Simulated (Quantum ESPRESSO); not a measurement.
# Band extrema and thermoelectric coefficients of GaAs, part 5 of 7

Wanted: the gap, valleys, effective masses and constant-relaxation-time transport of GaAs.

Quantum ESPRESSO 7.5; DFT PBEsol, scalar-relativistic, plane waves, GBRV ultrasoft pseudopotentials.

So far, gap on the ground-state mesh (eV): step 2 (a first look on a coarse mesh) 0.450; step 3 (relaxing the structure) 0.442. The relaxed cell has a = 5.656 Å (conventional setting).

## 7. Search between mesh points

An extremum need not lie on a mesh point. Small steps around each candidate give slope and curvature, and a Newton step moves towards the true extremum.

The input, bands.in:

```
&CONTROL
  verbosity = 'high'
  calculation = 'bands'
  prefix      = 'x'
  outdir      = './tmp'
  pseudo_dir  = './pseudo'
/
&SYSTEM
  nbnd = 20
  ibrav       = 0
  nat         = 2
  ntyp        = 2
  ecutwfc     = 45.0
  ecutrho     = 270.0
  occupations = 'fixed'
/
&ELECTRONS
  diago_full_acc = .true.
  diago_thr_init = 1.0d-9
  conv_thr         = 1.0d-12
  mixing_beta      = 0.7
  electron_maxstep = 100
/
ATOMIC_SPECIES
 As     74.9216  As.upf
 Ga     69.7230  Ga.upf
CELL_PARAMETERS angstrom
     0.000000000    2.827986475    2.827986475
     2.827986475    0.000000000    2.827986475
     2.827986475    2.827986475    0.000000000
ATOMIC_POSITIONS crystal
 As     0.000000000   0.000000000   0.000000000
 Ga     0.250000000   0.250000000   0.250000000
K_POINTS crystal
 19
   0.000000000  0.444444444  0.444444444 1
   0.000000000  0.468500706  0.468500706 1
   0.024056261  0.444444444  0.468500706 1
   0.024056261  0.468500706  0.444444444 1
   0.017010345  0.461454790  0.478465135 1
  -0.017010345  0.461454790  0.444444444 1
   0.017010345  0.478465135  0.461454790 1
  -0.017010345  0.444444444  0.461454790 1
   0.034020691  0.461454790  0.461454790 1
   0.000000000  0.427434099  0.461454790 1
   0.000000000  0.420388183  0.420388183 1
  -0.024056261  0.444444444  0.420388183 1
  -0.024056261  0.420388183  0.444444444 1
  -0.017010345  0.427434099  0.410423754 1
   0.017010345  0.427434099  0.444444444 1
  -0.017010345  0.410423754  0.427434099 1
   0.017010345  0.444444444  0.427434099 1
  -0.034020691  0.427434099  0.427434099 1
   0.000000000  0.461454790  0.427434099 1
```

On the command line:

```console
$ OMP_NUM_THREADS=1 mpirun -n 4 pw.x -nk 4 -in bands.in > bands.out
```

The program printed:

```text
[banner, memory and clock lines left out]
Program PWSCF v.7.5

     Atomic positions and unit cell read from directory:
     ./tmp/x.save/

     Message from routine setup:
     using ibrav=0 with symmetry is DISCOURAGED, use correct ibrav instead

     G-vector sticks info

     bravais-lattice index     =            0
     lattice parameter (alat)  =       7.5577  a.u.
     unit-cell volume          =     305.2520 (a.u.)^3
     number of atoms/cell      =            2
     number of atomic types    =            2
     number of electrons       =        24.00
     number of Kohn-Sham states=           20
     kinetic-energy cutoff     =      45.0000  Ry
     charge density cutoff     =     270.0000  Ry
     Exchange-correlation= SLA  PW   PSX  PSC
                           (   1   4  10   8   0   0   0)

     celldm(1)=   7.557727  celldm(2)=   0.000000  celldm(3)=   0.000000
     celldm(4)=   0.000000  celldm(5)=   0.000000  celldm(6)=   0.000000

     crystal axes: (cart. coord. in units of alat)
               a(1) = (   0.000000   0.707107   0.707107 )
               a(2) = (   0.707107   0.000000   0.707107 )
               a(3) = (   0.707107   0.707107   0.000000 )

     reciprocal axes: (cart. coord. in units 2 pi/alat)
               b(1) = ( -0.707107  0.707107  0.707107 )
               b(2) = (  0.707107 -0.707107  0.707107 )
               b(3) = (  0.707107  0.707107 -0.707107 )

     PseudoPot. # 1 for As read from file:
     ./pseudo/As.upf
     Pseudo is Ultrasoft + core correction, Zval =  5.0
     Using radial grid of  875 points,  6 beta functions with:
                l(1) =   0
                l(2) =   0
                l(3) =   1
                l(4) =   1
                l(5) =   2
                l(6) =   2
     Q(r) pseudized with  8 coefficients,  rinner =    1.300   1.300   1.300
                                                       1.300   1.300

     PseudoPot. # 2 for Ga read from file:
     ./pseudo/Ga.upf
     Pseudo is Ultrasoft + core correction, Zval = 19.0
     Using radial grid of  871 points,  6 beta functions with:
                l(1) =   0
                l(2) =   0
                l(3) =   1
                l(4) =   1
                l(5) =   2
                l(6) =   2
     Q(r) pseudized with  8 coefficients,  rinner =    1.250   1.250   1.250
                                                       1.250   1.250

     atomic species   valence    mass     pseudopotential
     As                5.00    74.92160     As( 1.00)
     Ga               19.00    69.72300     Ga( 1.00)

     24 Sym. Ops. (no inversion) found

   Cartesian axes

     site n.     atom                  positions (alat units)
         1        As     tau(   1) = (   0.0000000   0.0000000   0.0000000  )
         2        Ga     tau(   2) = (   0.3535534   0.3535534   0.3535534  )

   Crystallographic axes

     site n.     atom                  positions (cryst. coord.)
         1        As     tau(   1) = (  0.0000000  0.0000000  0.0000000  )
         2        Ga     tau(   2) = (  0.2500000  0.2500000  0.2500000  )

     number of k points=    19
                       cart. coord. in units 2pi/alat
        k(    1) = (   0.6285394   0.0000000  -0.0000000), wk =   0.1052632
        k(    2) = (   0.6625601  -0.0000000   0.0000000), wk =   0.1052632
        k(    3) = (   0.6285394   0.0340207  -0.0000000), wk =   0.1052632
        k(    4) = (   0.6285394  -0.0000000   0.0340207), wk =   0.1052632
        k(    5) = (   0.6525956   0.0240563   0.0000000), wk =   0.1052632
        k(    6) = (   0.6525956  -0.0240563   0.0000000), wk =   0.1052632
        [...]

                       cryst. coord.
        k(    1) = (   0.0000000   0.4444444   0.4444444), wk =   0.1052632
        k(    2) = (  -0.0000000   0.4685007   0.4685007), wk =   0.1052632
        k(    3) = (   0.0240563   0.4444444   0.4685007), wk =   0.1052632
        k(    4) = (   0.0240563   0.4685007   0.4444444), wk =   0.1052632
        k(    5) = (   0.0170103   0.4614548   0.4784651), wk =   0.1052632
        k(    6) = (  -0.0170103   0.4614548   0.4444444), wk =   0.1052632
        [...]

     Dense  grid:    22995 G-vectors     FFT dimensions: (  40,  40,  40)

     Smooth grid:    12387 G-vectors     FFT dimensions: (  36,  36,  36)

     Dynamical RAM for                 wfc:       0.47 MB

     Dynamical RAM for     wfc (w. buffer):       0.47 MB

     Dynamical RAM for           str. fact:       0.70 MB

     Dynamical RAM for           local pot:       0.00 MB

     Dynamical RAM for          nlocal pot:       0.85 MB

     Dynamical RAM for                qrad:       2.64 MB

     Dynamical RAM for          rho,v,vnew:       2.52 MB

     Dynamical RAM for           G-vectors:       1.41 MB

     Dynamical RAM for          h,s,v(r/c):       0.07 MB

     Dynamical RAM for          <psi|beta>:       0.01 MB

     Dynamical RAM for                 psi:       0.95 MB

     Dynamical RAM for                hpsi:       0.95 MB

     Dynamical RAM for                spsi:       0.95 MB

     Dynamical RAM for      wfcinit/wfcrot:       0.96 MB

     Dynamical RAM for           addusdens:      16.66 MB

     The potential is recalculated from file :
     ./tmp/x.save/charge-density

     Starting wfcs are   16 randomized atomic wfcs +    4 random wfcs

     Band Structure Calculation
     Davidson diagonalization with overlap

     Computing kpt #:     1  of     5 on this pool

     Computing kpt #:     2  of     5 on this pool

     Computing kpt #:     3  of     5 on this pool

     Computing kpt #:     4  of     5 on this pool

     Computing kpt #:     5  of     5 on this pool

     ethr =  1.00E-09,  avg # of iterations = 58.9

     End of band structure calculation

          k = 0.6285 0.0000-0.0000 (  1576 PWs)   bands (ev):

   -86.9836 -86.9836 -86.9835  -7.7072  -7.5471  -7.5471  -7.5405  -7.5021
    -3.2411   0.5036   4.5015   4.5015   8.4547   8.8798  16.9077  16.9077
    17.5759  20.3099  20.6184  20.9717

          k = 0.6626-0.0000 0.0000 (  1584 PWs)   bands (ev):

   -86.9837 -86.9837 -86.9836  -7.7090  -7.5460  -7.5460  -7.5412  -7.5018
    -3.1416   0.3649   4.4667   4.4667   8.4722   8.7739  17.1578  17.1578
    17.8549  20.4788  20.5214  20.6740

          k = 0.6285 0.0340-0.0000 (  1568 PWs)   bands (ev):

   -86.9836 -86.9834 -86.9834  -7.7069  -7.5475  -7.5473  -7.5401  -7.5022
    -3.2389   0.5054   4.4739   4.4863   8.5045   8.9241  16.6811  16.8921
    17.6948  20.2510  20.3879  20.9901

          k = 0.6285-0.0000 0.0340 (  1568 PWs)   bands (ev):

   -86.9836 -86.9834 -86.9834  -7.7069  -7.5475  -7.5473  -7.5401  -7.5022
    -3.2389   0.5054   4.4739   4.4863   8.5045   8.9241  16.6811  16.8921
    17.6948  20.2510  20.3879  20.9901

     [... levels at further points cut ...]
          k = 0.6285-0.0241 0.0241 (  1567 PWs)   bands (ev):

   -86.9836 -86.9835 -86.9834  -7.7069  -7.5476  -7.5472  -7.5401  -7.5022
    -3.2389   0.5054   4.4514   4.5095   8.5007   8.9274  16.7240  16.8420
    17.7019  20.2829  20.3578  20.9571

     XML data file, pseudopotentials, collected wavefunctions
```

Wall time 4.2 s (4 MPI ranks of Arm Neoverse V1, shared host); peak memory 0.08 GiB; 17 s of CPU time.

## 8. Locating the extrema

The input, bands.in:

```
&CONTROL
  verbosity = 'high'
  calculation = 'bands'
  prefix      = 'x'
  outdir      = './tmp'
  pseudo_dir  = './pseudo'
/
&SYSTEM
  nbnd = 20
  ibrav       = 0
  nat         = 2
  ntyp        = 2
  ecutwfc     = 45.0
  ecutrho     = 270.0
  occupations = 'fixed'
/
&ELECTRONS
  diago_full_acc = .true.
  diago_thr_init = 1.0d-9
  conv_thr         = 1.0d-12
  mixing_beta      = 0.7
  electron_maxstep = 100
/
ATOMIC_SPECIES
 As     74.9216  As.upf
 Ga     69.7230  Ga.upf
CELL_PARAMETERS angstrom
     0.000000000    2.827986475    2.827986475
     2.827986475    0.000000000    2.827986475
     2.827986475    2.827986475    0.000000000
ATOMIC_POSITIONS crystal
 As     0.000000000   0.000000000   0.000000000
 Ga     0.250000000   0.250000000   0.250000000
K_POINTS crystal
 19
   0.000000000  0.431437173  0.431437173 1
   0.000000000  0.439455927  0.439455927 1
   0.008018754  0.431437173  0.439455927 1
   0.008018754  0.439455927  0.431437173 1
   0.005670115  0.437107288  0.442777403 1
  -0.005670115  0.437107288  0.431437173 1
   0.005670115  0.442777403  0.437107288 1
  -0.005670115  0.431437173  0.437107288 1
   0.011340230  0.437107288  0.437107288 1
   0.000000000  0.425767058  0.437107288 1
   0.000000000  0.423418419  0.423418419 1
  -0.008018754  0.431437173  0.423418419 1
  -0.008018754  0.423418419  0.431437173 1
  -0.005670115  0.425767058  0.420096943 1
   0.005670115  0.425767058  0.431437173 1
  -0.005670115  0.420096943  0.425767058 1
   0.005670115  0.431437173  0.425767058 1
  -0.011340230  0.425767058  0.425767058 1
   0.000000000  0.437107288  0.425767058 1
```

The program printed:

```text
[banner, memory and clock lines left out]
Program PWSCF v.7.5

     Atomic positions and unit cell read from directory:
     ./tmp/x.save/

     Message from routine setup:
     using ibrav=0 with symmetry is DISCOURAGED, use correct ibrav instead

     G-vector sticks info

     bravais-lattice index     =            0
     lattice parameter (alat)  =       7.5577  a.u.
     unit-cell volume          =     305.2520 (a.u.)^3
     number of atoms/cell      =            2
     number of atomic types    =            2
     number of electrons       =        24.00
[...]
17.5062  20.2590  20.6467  21.0478

          k = 0.6101 0.0113-0.0000 (  1564 PWs)   bands (ev):

[...]
17.4103  20.1758  20.6482  21.1794

          k = 0.6101-0.0000 0.0113 (  1564 PWs)   bands (ev):

[...]
17.4103  20.1758  20.6482  21.1794

     [... levels at further points cut ...]
          k = 0.6101-0.0080 0.0080 (  1568 PWs)   bands (ev):

   -86.9835 -86.9835 -86.9834  -7.7058  -7.5480  -7.5479  -7.5400  -7.5023
    -3.3123   0.6053   4.5226   4.5291   8.4570   8.9558  16.7102  16.7302
    17.4106  20.1757  20.6487  21.1705

     XML data file, pseudopotentials, collected wavefunctions
```

Run time: 4.4 s. Hardware: 4 MPI ranks; peak memory 0.08 GiB.

(Continued in part 6 of 7.)

[Launcher and loader lines and one remark on files are left out of these logs.]

[Logs are printed without paths, hosts, clocks, repeated set-up lines and the standing remarks that a program may print on its own settings, such as how far it seeks lower states.]

[Hosts, paths, dates, database ids (printed as entryN), source tags and the programs' standing remarks are cut or masked in the printed files.]
